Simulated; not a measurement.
# How many bands does the GW gap of Zr2CO2 (MXene monolayer) need?

Wanted: a G0W0 gap for Zr2CO2 (MXene monolayer) that is converged in bands and cutoff, or an estimate of the limit.

Calculated with an electronic-structure code; G0W0 on PBE, plane waves, PAW; PAW set soft_1.

### Step 1. Starting point

The cell holds 5 atoms: 1 C, 2 Zr and 2 O. Cell: a = 3.307 Å, b = 3.307 Å, c = 32.500 Å, α = 90.0°, β = 90.0°, γ = 120.0°. It derives from C1O2Zr2. Vacuum lies along c.

As a file:

```cif
data_structure
_symmetry_space_group_name_H-M 'P 1'
_symmetry_Int_Tables_number 1
_cell_length_a 3.3075
_cell_length_b 3.3075
_cell_length_c 32.5000
_cell_angle_alpha 90.000
_cell_angle_beta 90.000
_cell_angle_gamma 120.000
_cell_volume 307.89
loop_
_atom_site_label
_atom_site_type_symbol
_atom_site_fract_x
_atom_site_fract_y
_atom_site_fract_z
_atom_site_occupancy
C1 C 0.00000 0.00000 0.50000 1
Zr2 Zr 0.33333 0.66667 0.54302 1
Zr3 Zr 0.66667 0.33333 0.45698 1
O4 O 0.66667 0.33333 0.57128 1
O5 O 0.33333 0.66667 0.42872 1
```

The structure was relaxed with PBE. The runs that relaxed it are not among those shown. The Coulomb interaction is cut off across the vacuum.

### Step 2. 74 empty bands, screening to 22.5 eV

Now the one-shot GW correction: screening in the RPA, then the self-energy of the levels asked for. This step takes PAW set soft_1 files.

input.yaml

```yaml
crystal:
  lattice:
    - [3.3074556946, 0.0, 0.0]
    - [-1.6537278473, 2.8643406534, 0.0]
    - [0.0, 0.0, 32.5]
  atoms:
    - { symbol: C, position: [0.0, 0.0, 0.5] }
    - { symbol: Zr, position: [0.3333333333, 0.6666666667, 0.5430209187] }
    - { symbol: Zr, position: [0.6666666667, 0.3333333333, 0.4569790813] }
    - { symbol: O, position: [0.6666666667, 0.3333333333, 0.5712810253] }
    - { symbol: O, position: [0.3333333333, 0.6666666667, 0.4287189747] }
  periodic: [true, true, false]
kpoints:
  mp_grid: { grid: [9, 9, 1] }
hamiltonian:
  xc: pbe
  pseudopotentials: { kind: paw, paw: { folder: soft_1 } }
scf:
  occupations: { method: fixed }
gw:
  n_empty_bands: 74
  ecut_chi: 22.5
  qp_bands: [v2, c2]
  qp_kpoints: band_edges
  screening: { model: contour_deformation }
```

Launch:

```
$ dft run input.yaml --threads 3 --pin off --max-ram 92160MiB --backend cuda --events-out ev --progress --plain --runs-dir out --devices 1 --max-vram 13GiB
```

Numbers of over 12 decimals in the logs are rounded to 6 here.

The log of the run:

```text
GPUs: using 1 of 1 available (devices: 1).
Engine: dft, x86_64-unknown-linux-gnu
Pseudopotentials: kind: paw
Pseudopotential: C, paw, valence charge 4, recommended cutoff 420 eV (normal), soft_1/C.paw
Pseudopotential: Zr, paw, valence charge 12, recommended cutoff 420 eV (normal), soft_1/Zr.paw
Pseudopotential: O, paw, valence charge 6, recommended cutoff 420 eV (normal), soft_1/O.paw
Functional definition: PBE
  parameter kappa = 0.804
  parameter beta = 0.066725
  exchange = pbe_x(kappa = kappa, mu = beta*pi^2/3)
  correlation = pbe_c(beta = beta)
device memory: the entry about to start is reckoned to put 1.7 GiB on a device that reports 45.3 GiB free (of which the cap on the GPU budget leaves the run 13.0 GiB)
GPU FFT provider: cuFFT
GPU libraries: cuBLAS 13.8.2, cuFFT 12.4.0, cuSOLVER 12.3.4
Crystal: 5 atoms, lattice volume = 307.895 Å³
Basis set: ecut = 420 eV, 6121 PW (Γ)
Bands: 25, of which v1, the nominal top of the filled ones, is band 20 counted from 1 (19 counted from 0)
Symmetry: 12 space group operations
Space group: P-3m1 (ITA 164), of the structure as read, at distance tolerance 6.8e-5 Å
k-points: 12 of 81
Non-local potential: C, projectors of the file, l = 0: 2, l = 1: 2, l = 2: 1
Non-local potential: Zr, projectors of the file, l = 0: 3, l = 1: 2, l = 2: 2, l = 3: 1
Non-local potential: O, projectors of the file, l = 0: 2, l = 1: 2, l = 2: 1
PAW form: soft (Blöchl's): semilocal exchange-correlation on the pseudo side does not see the compensation charge
PAW one-centre angular grid: C, 110 points (default); XC on 64 Gauss nodes
PAW one-centre angular grid: Zr, 590 points (default); XC on 64 Gauss nodes
PAW one-centre angular grid: O, 110 points (default); XC on 64 Gauss nodes
Initial density: superposition of atomic densities (neutral atoms: chi_scale 0, normalization atom)
Initial wavefunctions: pseudopotential atomic-orbital guess
GPU buffer pool allocated for 129600 grid points (all kernels)
GPU transforms: local potential and band sums: pruned to the plane-wave sphere, on 24×24×225
Functional: x = pbe(κ = 0.804, μ = 0.219515), c = pbe(β = 0.066725)
SCF iter   1: F=—  HF=-9766.284261 eV  |F-HF|=—  |Δ(HF+E_count)|=         —  Δρ=7.96e-2  dr2=2.53e1  ethr=3.10e-3  ⟨swp⟩=7.3  Hψ=1786  notcnv=0  defer=33
preconditioner: auto → Resta (q_TF=auto, 1.942 Å⁻¹)  ε∞=1.5  [insulator: Δε(μ)=3.139 eV  Ē_g=17.362 eV  n_scr=20 (ndim 8)  ℏωp=12.7 eV  f_vac=0.744  ε∞_Penn≈1.5  vacuum switching on, ρ_ref=2.2e-2 e/Å³]
SCF iter   2: F=—  HF=-9761.513684 eV  |F-HF|=—  |Δ(HF+E_count)|=    4.77e0  Δρ=5.69e-2  dr2=8.47e0  ethr=3.10e-3  ⟨swp⟩=5.6  Hψ=1117  notcnv=0  defer=32
SCF iter   3: F=—  HF=-9759.771369 eV  |F-HF|=—  |Δ(HF+E_count)|=    1.74e0  Δρ=1.26e-2  dr2=4.79e-1  ethr=3.10e-3  ⟨swp⟩=3.8  Hψ=855  notcnv=0  defer=27
SCF iter   4: F=—  HF=-9759.773665 eV  |F-HF|=—  |Δ(HF+E_count)|=   2.30e-3  Δρ=1.03e-2  dr2=4.34e-1  ethr=1.20e-3  ⟨swp⟩=3.3  Hψ=632  notcnv=0  defer=33
SCF iter   5: F=—  HF=-9759.708325 eV  |F-HF|=—  |Δ(HF+E_count)|=   6.53e-2  Δρ=2.49e-3  dr2=2.05e-2  ethr=1.09e-3  ⟨swp⟩=2.4  Hψ=489  notcnv=0  defer=35
SCF iter   6: F=—  HF=-9759.705705 eV  |F-HF|=—  |Δ(HF+E_count)|=   2.62e-3  Δρ=7.22e-4  dr2=1.15e-3  ethr=5.12e-5  ⟨swp⟩=3.2  Hψ=622  notcnv=0  defer=35
SCF iter   7: F=—  HF=-9759.705935 eV  |F-HF|=—  |Δ(HF+E_count)|=   2.30e-4  Δρ=5.38e-4  dr2=6.12e-4  ethr=2.88e-6  ⟨swp⟩=3.4  Hψ=740  notcnv=0  defer=35
SCF iter   8: F=—  HF=-9759.705801 eV  |F-HF|=—  |Δ(HF+E_count)|=   1.34e-4  Δρ=2.51e-4  dr2=1.31e-4  ethr=1.53e-6  ⟨swp⟩=2.8  Hψ=459  notcnv=0  defer=36
SCF iter   9: F=—  HF=-9759.705775 eV  |F-HF|=—  |Δ(HF+E_count)|=   2.55e-5  Δρ=2.51e-5  dr2=1.12e-6  ethr=3.27e-7  ⟨swp⟩=3.3  Hψ=625  notcnv=0  defer=34
SCF iter  10: F=-9759.705775 eV  HF=-9759.705775 eV  |F-HF|=1.30e-8  |Δ(HF+E_count)|=   1.59e-7  Δρ=4.16e-6  dr2=3.01e-8  ethr=2.50e-10  ⟨swp⟩=15.8  Hψ=2315  notcnv=0
SCF 1 converged in 10 iterations: F = -9759.705775 eV  dr2 = 3.01e-8
  greatest PAW one-centre occupation: 0.997 electrons in one spin orbital (limit 2), on the Zr atom at site 2 (counted from 0), in its partial waves of l = 0
device memory: the entry about to start is reckoned to put 1.8 GiB (of the 2.0 GiB reckoned in all, the device holds 0.1 GiB already) on a device that reports 40.9 GiB free (of which the cap on the GPU budget leaves the run 12.9 GiB)
NSCF: frozen V_eff on 12 k-points, pencils in batches of 32, up to order 100
the band table was solved once the SCF had ended and its energy, with any forces and stress, was formed, with the checks that follow a solve (2110 applications of the Hamiltonian). They found nothing against the state; the energy, forces and stress were not computed again (output.eigenvalues in the input reference)
device memory: the entry about to start is reckoned to put 4.0 GiB on a device that reports 38.7 GiB free (of which the cap on the GPU budget leaves the run 13.0 GiB)
NSCF: frozen V_eff on 12 k-points
G₀W₀ screening: q 1/12
[... further progress lines ...]
device memory: the entry about to start is reckoned to put 0.9 GiB on a device that reports 37.0 GiB free (of which the cap on the GPU budget leaves the run 13.0 GiB)
NSCF: frozen V_eff on 1 k-points
SCF converged after 10 iterations
Free energy (F): -9759.705775 eV
Harris-Foulkes:  -9759.705775 eV  (|F-HF|=1.30e-8)
Internal energy: -9759.705775 eV  (E = F + TS)
E sigma→0 (E₀):  -9759.705775 eV
Fermi energy:    -5.326940 eV
--- Per-component energies (eV) ---
  E_band       = -882.969847
  E_kinetic    = 1055.591780
  E_local      = -95565.590744  (includes V_loc(G=0)·N_el)
  E_nonlocal   = 272.457671
  E_hartree    = 47122.360245
  E_xc         = -502.239749
  E_vxc        = -609.604913  (∫ρ·V_xc dr)
  E_paw        = -6351.155172  (= ΣΔE_a)
  E_vpaw       = -280.550287  (= ΣTr[D̂ρ^β])
  E_aug_tail   = 0.001500  (compensation charges beyond the density's cutoff)
  E_ewald      = 44208.868693
  E_smearing   = -0.000000  (= −TS)
  E_closure    = 0.000000  (closes the sum)
  Σ components = -9759.705775   (vs F -9759.705775, Δ=0.00e0)
--- Band table (eV; the first three rows and the last of 12) ---
  k-point 0: bands = [... 16 lower, -9.4662, -6.5058, -5.3269, -5.3269, -3.4959, -3.4959, -3.0643, -2.0937, ... 1 higher]
  k-point 1: bands = [... 16 lower, -9.2880, -6.3370, -6.1587, -5.7305, -3.5926, -2.9916, -2.8345, -2.0124, ... 1 higher]
  k-point 2: bands = [... 16 lower, -9.0461, -7.3838, -6.2988, -6.2389, -3.9681, -2.3840, -2.2692, -1.5287, ... 1 higher]
  k-point 11: bands = [... 16 lower, -8.9722, -7.5934, -7.5581, -7.5581, -3.2032, -2.2917, -2.2917, -1.4838, ... 1 higher]
--- G₀W₀: contour deformation, 7 samples at zero and on the imaginary axis and 3 off it, 81 q-points, 74 empty bands' worth ---
  eigenvalues of the whole cell's RPA ε∞ on this k-mesh (on a slab, of 1 + 4πα/V) = 1.1673, 3.4387, 3.4387; static W/v taken at q = 0 is 0.500629
  bands read: the sum over 94 bands ends inside a degenerate multiplet in 1 slot, whose members it reads at an even weight; the widest, k=0: bands 94 to 95 (counted from 1) at 1/2 each
  gw.qp_kpoints: band_edges: 9 of 12 stored k-points solved, in 1 pass; an edge of the gap read off the rows below is read off those points alone
    valence top: of the k-points left out ik 5 came nearest to being solved in a further pass, in band 20 (counted from 1, as in the quasiparticle table): it holds the edge there only if its correction is more favourable than any solved in that band by at least 0.816 eV; those differ by 0.344 eV
    conduction bottom: of the k-points left out ik 5 came nearest to being solved in a further pass, in band 21 (counted from 1, as in the quasiparticle table): it holds the edge there only if its correction is more favourable than any solved in that band by at least 0.655 eV; those differ by 0.337 eV
  `?` marks the rows in doubt; gw_qp.tsv's column doubts and the gw_qp event give each row's grounds
    ik  band        ε_KS         Σx   Σc(E_QP)       V_xc       Z   E_QP_lin       E_QP  E_QP is
     0    19     -5.3269   -18.5300     2.1630   -16.8017  0.7547    -4.8965    -4.8923  root
     0    20     -5.3269   -18.5300     2.1630   -16.8017  0.7547    -4.8965    -4.8923  root
     0    21     -3.4959   -11.0897    -4.0802   -16.6745  0.7531    -1.8636    -1.9913  root ?
     0    22     -3.4959   -11.0897    -4.0802   -16.6745  0.7531    -1.8636    -1.9913  root ?
     1    19     -6.1587   -18.2312     2.3087   -16.2163  0.7442    -5.8672    -5.8648  root
     1    20     -5.7305   -17.9304     1.9910   -16.3841  0.7509    -5.2903    -5.2857  root
     1    21     -3.5926   -11.1486    -3.8734   -16.4155  0.7533    -2.0965    -2.1991  root ?
     1    22     -2.9916   -11.5488    -4.0991   -17.1329  0.7432    -1.3675    -1.5066  root ?
     2    19     -6.2988   -20.0014     2.9615   -17.1547  0.7408    -6.1845    -6.1841  root
     2    20     -6.2389   -17.7376     2.1516   -16.0026  0.7435    -5.8274    -5.8224  root
     2    21     -3.9681   -11.5921    -3.5039   -16.4012  0.7560    -2.5830    -2.6630  root
     2    22     -2.3840   -11.2838    -4.6297   -17.4650  0.7313    -0.6717    -0.8326  root ?
     3    19     -6.6521   -19.4486     2.9454   -16.6659  0.7354    -6.4904    -6.4894  root
     3    20     -6.4191   -18.0596     2.3815   -16.0539  0.7431    -6.0465    -6.0434  root
     3    21     -4.1897   -12.1618    -3.1847   -16.5643  0.7563    -2.9101    -2.9719  root
     3    22     -2.0626   -10.8804    -4.7156   -17.0944  0.7200    -0.4653    -0.5642  root
     4    19     -6.6799   -19.6973     3.0655   -16.7693  0.7353    -6.5432    -6.5425  root
     4    20     -6.3684   -18.5546     2.5447   -16.3431  0.7430    -6.0381    -6.0353  root
     4    21     -4.3402   -12.4011    -3.0307   -16.5995  0.7570    -3.1187    -3.1725  root
     4    22     -2.1542   -10.9281    -4.7367   -17.1480  0.7140    -0.5847    -0.6710  root
     6    19     -6.7958   -17.7399     2.3432   -15.7396  0.7341    -6.4565    -6.4529  root
     6    20     -6.4757   -20.0046     3.0304   -17.1085  0.7391    -6.3420    -6.3415  root
     6    21     -3.7959   -11.5514    -3.6241   -16.5190  0.7527    -2.3606    -2.4524  root
     6    22     -2.4157   -11.5436    -4.2185   -17.2322  0.7329    -0.8241    -0.9456  root ?
     7    19     -6.8626   -18.4578     2.6346   -16.0893  0.7342    -6.5982    -6.5965  root
     7    20     -6.7437   -19.6920     3.0417   -16.7947  0.7347    -6.5999    -6.5993  root
     7    21     -3.8970   -11.9935    -3.3640   -16.6309  0.7525    -2.5456    -2.6236  root
     7    22     -2.0950   -10.9132    -4.7561   -17.1791  0.7227    -0.4664    -0.5852  root ?
     8    19     -6.8186   -18.7367     2.6990   -16.2813  0.7341    -6.5766    -6.5751  root
     8    20     -6.7432   -20.0818     3.1607   -17.0243  0.7351    -6.6401    -6.6399  root
     8    21     -3.9527   -12.1605    -3.2685   -16.6806  0.7528    -2.6276    -2.7011  root
     8    22     -2.1630   -10.8428    -4.7323   -17.0737  0.7239    -0.5518    -0.6643  root ?
    10    19     -7.4281   -19.3899     3.1136   -16.4129  0.7175    -7.2923    -7.2915  root
    10    20     -7.0999   -19.9026     3.1978   -16.8057  0.7282    -6.9994    -6.9990  root
    10    21     -3.3952   -11.4726    -3.9382   -16.7913  0.7470    -1.9032    -2.0146  root ?
    10    22     -2.2970   -10.7786    -4.5936   -16.8686  0.7303    -0.6685    -0.8007  root ?
```

The job ended after 28 s (1 × NVIDIA H100 80GB HBM3 (shared by 6 runs) with 3 threads of AMD EPYC 7R13 (Zen 3), shared host; peak memory 1.2 GiB).

In the SCF lines HF is the Harris–Foulkes energy and dr2 the Hartree energy of the density residual, in eV; the loop may stop once dr2 is under the threshold and the program's other checks hold. Hψ counts applications of the Hamiltonian.

This step gave:

- bands summed: 94
- plane waves in the screening matrix: 91
- q-points in the mesh: 81
- G0W0 gap on the mesh: 1.720 eV
- k of the valence top: 0, 0, 0
- k of the conduction bottom: 0, 0.4444, 0
- starting gap on the mesh: 0.9867 eV
- Z at the valence top: 0.7547
- Z at the conduction bottom: 0.7570
- least direct G0W0 gap on the computed points: 2.863 eV

The gap on the mesh goes from 0.99 eV to 1.72 eV, a correction of +0.73 eV. Between the two edge states, bare exchange in place of the xc potential would open the gap by 5.93 eV, and correlation takes back 5.19 eV.

### Step 3. 211 empty bands, screening to 45 eV

Bands and screening cutoff are moved together, since each hides the error of the other.

input.yaml: that of step 2 with these lines changed.

```diff
@@ -20,4 +20,4 @@
 gw:
-  n_empty_bands: 74
-  ecut_chi: 22.5
+  n_empty_bands: 211
+  ecut_chi: 45.0
   qp_bands: [v2, c2]
```

The log of the run:

```text
GPUs: using 1 of 1 available (devices: 1).
[...]
GPU FFT provider: cuFFT
GPU libraries: cuBLAS 13.8.2, cuFFT 12.4.0, cuSOLVER 12.3.4
Crystal: 5 atoms, lattice volume = 307.895 Å³
Basis set: ecut = 420 eV, 6121 PW (Γ)
Bands: 25, of which v1, the nominal top of the filled ones, is band 20 counted from 1 (19 counted from 0)
Symmetry: 12 space group operations
[...]
k-points: 12 of 81
[...]
GPU buffer pool allocated for 129600 grid points (all kernels)
[...]
SCF iter   1: F=—  HF=-9766.284261 eV  |F-HF|=—  |Δ(HF+E_count)|=         —  Δρ=7.96e-2  dr2=2.53e1  ethr=3.10e-3  ⟨swp⟩=7.3  Hψ=1786  notcnv=0  defer=33
[...]
SCF iter  10: F=-9759.705775 eV  HF=-9759.705775 eV  |F-HF|=1.30e-8  |Δ(HF+E_count)|=   1.59e-7  Δρ=4.16e-6  dr2=3.01e-8  ethr=2.50e-10  ⟨swp⟩=15.8  Hψ=2315  notcnv=0
SCF 1 converged in 10 iterations: F = -9759.705775 eV  dr2 = 3.01e-8
[...]
NSCF: frozen V_eff on 12 k-points, pencils in batches of 32, up to order 100
[...]
NSCF: frozen V_eff on 12 k-points
G₀W₀ screening: q 1/12
[... further progress lines ...]
[...]
SCF converged after 10 iterations
Free energy (F): -9759.705775 eV
[...]
Internal energy: -9759.705775 eV  (E = F + TS)
E sigma→0 (E₀):  -9759.705775 eV
Fermi energy:    -5.326940 eV
[...]
--- Band table (eV; the first three rows and the last of 12) ---
  k-point 0: bands = [... 16 lower, -9.4662, -6.5058, -5.3269, -5.3269, -3.4959, -3.4959, -3.0643, -2.0937, ... 1 higher]
  k-point 1: bands = [... 16 lower, -9.2880, -6.3370, -6.1587, -5.7305, -3.5926, -2.9916, -2.8345, -2.0124, ... 1 higher]
  k-point 2: bands = [... 16 lower, -9.0461, -7.3838, -6.2988, -6.2389, -3.9681, -2.3840, -2.2692, -1.5287, ... 1 higher]
  k-point 11: bands = [... 16 lower, -8.9722, -7.5934, -7.5581, -7.5581, -3.2032, -2.2917, -2.2917, -1.4838, ... 1 higher]
[...]
0    19     -5.3269   -18.5300     1.9090   -16.8017  0.7382    -5.1471    -5.1463  root
     0    20     -5.3269   -18.5300     1.9090   -16.8017  0.7382    -5.1471    -5.1463  root
     0    21     -3.4959   -11.0897    -4.4761   -16.6745  0.7456    -2.3335    -2.3872  root
     0    22     -3.4959   -11.0897    -4.4761   -16.6745  0.7456    -2.3335    -2.3872  root
     1    19     -6.1587   -18.2312     2.0685   -16.2163  0.7300    -6.1052    -6.1050  root
     1    20     -5.7305   -17.9304     1.6972   -16.3841  0.7364    -5.5801    -5.5795  root
     1    21     -3.5926   -11.1486    -4.2199   -16.4155  0.7448    -2.4985    -2.5456  root
     1    22     -2.9916   -11.5488    -4.4603   -17.1329  0.7345    -1.8042    -1.8678  root
[...]
10    19     -7.4281   -19.3899     2.9361   -16.4129  0.7036    -7.4692    -7.4690  root
    10    20     -7.0999   -19.9026     3.0268   -16.8057  0.7147    -7.1702    -7.1700  root
    10    21     -3.3952   -11.4726    -4.2405   -16.7913  0.7377    -2.2610    -2.3170  root
    10    22     -2.2970   -10.7786    -4.9662   -16.8686  0.7224    -1.1094    -1.1732  root
```

Run time: 46 s. Hardware: 1 × NVIDIA H100 80GB HBM3 (shared by 6 runs) with 3 threads; peak memory 1.5 GiB.

This step gave:

- bands summed: 231
- plane waves in the screening matrix: 197
- q-points in the mesh: 81
- G0W0 gap on the mesh: 1.751 eV
- k of the valence top: 0, 0, 0
- k of the conduction bottom: 0, 0.4444, 0
- starting gap on the mesh: 0.9867 eV
- Z at the valence top: 0.7382
- Z at the conduction bottom: 0.7461
- least direct G0W0 gap on the computed points: 2.759 eV

Against the run with 9×9×1 mesh, 74 empty bands, screening to 22.5 eV, PAW set soft_1 files, the gap moves by +0.03 eV.

### Step 4. 454 empty bands, screening to 75 eV

input.yaml: that of step 3 with these lines changed.

```diff
@@ -19,5 +19,6 @@
   occupations: { method: fixed }
+  convergence: { dr2_threshold: 1.0e-10 }
 gw:
-  n_empty_bands: 211
-  ecut_chi: 45.0
+  n_empty_bands: 454
+  ecut_chi: 75.0
   qp_bands: [v2, c2]
```

The log of the run:

```text
GPUs: using 1 of 1 available (devices: 1).
[...]
GPU FFT provider: cuFFT
GPU libraries: cuBLAS 13.8.2, cuFFT 12.4.0, cuSOLVER 12.3.4
Crystal: 5 atoms, lattice volume = 307.895 Å³
Basis set: ecut = 420 eV, 6121 PW (Γ)
Bands: 25, of which v1, the nominal top of the filled ones, is band 20 counted from 1 (19 counted from 0)
Symmetry: 12 space group operations
[...]
k-points: 12 of 81
[...]
1    22     -2.9917   -11.5488    -4.6883   -17.1329  0.7297    -2.0593    -2.0959  root
[...]
10    19     -7.4282   -19.3900     2.7361   -16.4129  0.6972    -7.6714    -7.6692  root
    10    20     -7.1000   -19.9027     2.8184   -16.8058  0.7089    -7.3813    -7.3786  root
    10    21     -3.3954   -11.4726    -4.4421   -16.7913  0.7329    -2.4849    -2.5187  root
    10    22     -2.2971   -10.7786    -5.1826   -16.8686  0.7181    -1.3501    -1.3898  root
[key lines of the parts left out:]
SCF converged after 14 iterations
Free energy (F): -9759.705775 eV
Fermi energy:    -5.327064 eV
```

The job ended after 81 s (1 × NVIDIA H100 80GB HBM3 (shared by 6 runs) with 3 threads; peak memory 2.3 GiB).

This step gave:

| Property | Result |
| --- | --- |
| bands summed | 474 |
| plane waves in the screening matrix | 459 |
| G0W0 gap on the mesh | 1.859 eV |
| k of the valence top | 0, 0, 0 |
| k of the conduction bottom | 0, 0.4444, 0 |
| starting gap on the mesh | 0.9867 eV |
| least direct G0W0 gap on the computed points | 2.806 eV |

Against the run with 9×9×1 mesh, 211 empty bands, screening to 45 eV, PAW set soft_1 files, the gap moves by +0.11 eV.

(Part 1 of 2 ends here.)

[Paths, hosts, dates, memory and timing lines, banners, echoed tables and standing remarks are left out of the program output.]

[Logs are printed without paths, hosts, clocks, repeated set-up lines and the standing remarks that a program may print on its own settings, such as how far it seeks lower states.]

[Runs of the session that timed out or met a known fault of the program may be left out.]

[Cells called generated may have been cut or substituted from an entry of the Crystallography Open Database or the Materials Project.]

[Hosts, paths, dates, database ids (printed as entryN), source tags and the programs' standing remarks are cut or masked in the printed files.]
